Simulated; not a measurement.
Records of electronic-structure calculations.

```
! title: AgSbSe3 (model cell, started as cubic perovskite with Sb in the octahedra): from the cell to its phonons
! method: DFT PBEsol, scalar-relativistic, plane waves, PAW; PAW set soft_1
! program: unnamed code
! settings of one run: cutoff 420 eV, 8×8×8 k-mesh, 2×2×2 q-mesh, Methfessel-Paxton occupations, smearing width 0.2 eV, PAW set soft 1
! cost: 5 runs, 13 min in all on 4 threads of Arm Neoverse V1, shared host (the runs of this entry)
! notes: The structure was built from a prototype and need not be the compound’s stable phase. The program’s warnings: eigensolver not converged and vibrations at or below zero. With no gap, or one that is small against the smearing, the frequencies hang on the k mesh and the smearing, most of all near Kohn anomalies. Spin-orbit coupling is left out, which can matter for the heavy elements here. The PAW files were made for PBE and serve the other functionals too. A phonon run warned that its eigensolver left some bands unconverged in a pass. The starting cell was built on a prototype and not taken from a measurement, so the phase need not exist. [rest of the remark cut]
! space group after relaxation (within 0.01 Å): Pm-3m
! volume per atom: 28.5 Å³
! electronic character: no gap on this mesh
! highest optical mode at the zone centre (no LO-TO term): 181 cm⁻¹
! lowest optical zone-centre mode: -97.5 cm⁻¹
! lowest mode on the q mesh (acoustic modes at Γ apart): -107 cm⁻¹
! highest frequency on the path or at a solved wavevector: 208 cm⁻¹
! imaginary modes on the 2×2×2 q mesh: yes
CELL_PARAMETERS angstrom
5.22226 0.00000 0.00000
0.00000 5.22226 0.00000
0.00000 0.00000 5.22226
ATOMIC_POSITIONS crystal
Ag 0.00000 0.00000 0.00000
Sb 0.50000 0.50000 0.50000
Se 0.50000 0.50000 0.00000
Se 0.50000 0.00000 0.50000
Se 0.00000 0.50000 0.50000
```

[Logs are printed without paths, hosts, clocks, repeated set-up lines and the standing remarks that a program may print on its own settings, such as how far it seeks lower states.]

[Hosts, paths, dates, database ids (printed as entryN), source tags and the programs' standing remarks are cut or masked in the printed files.]
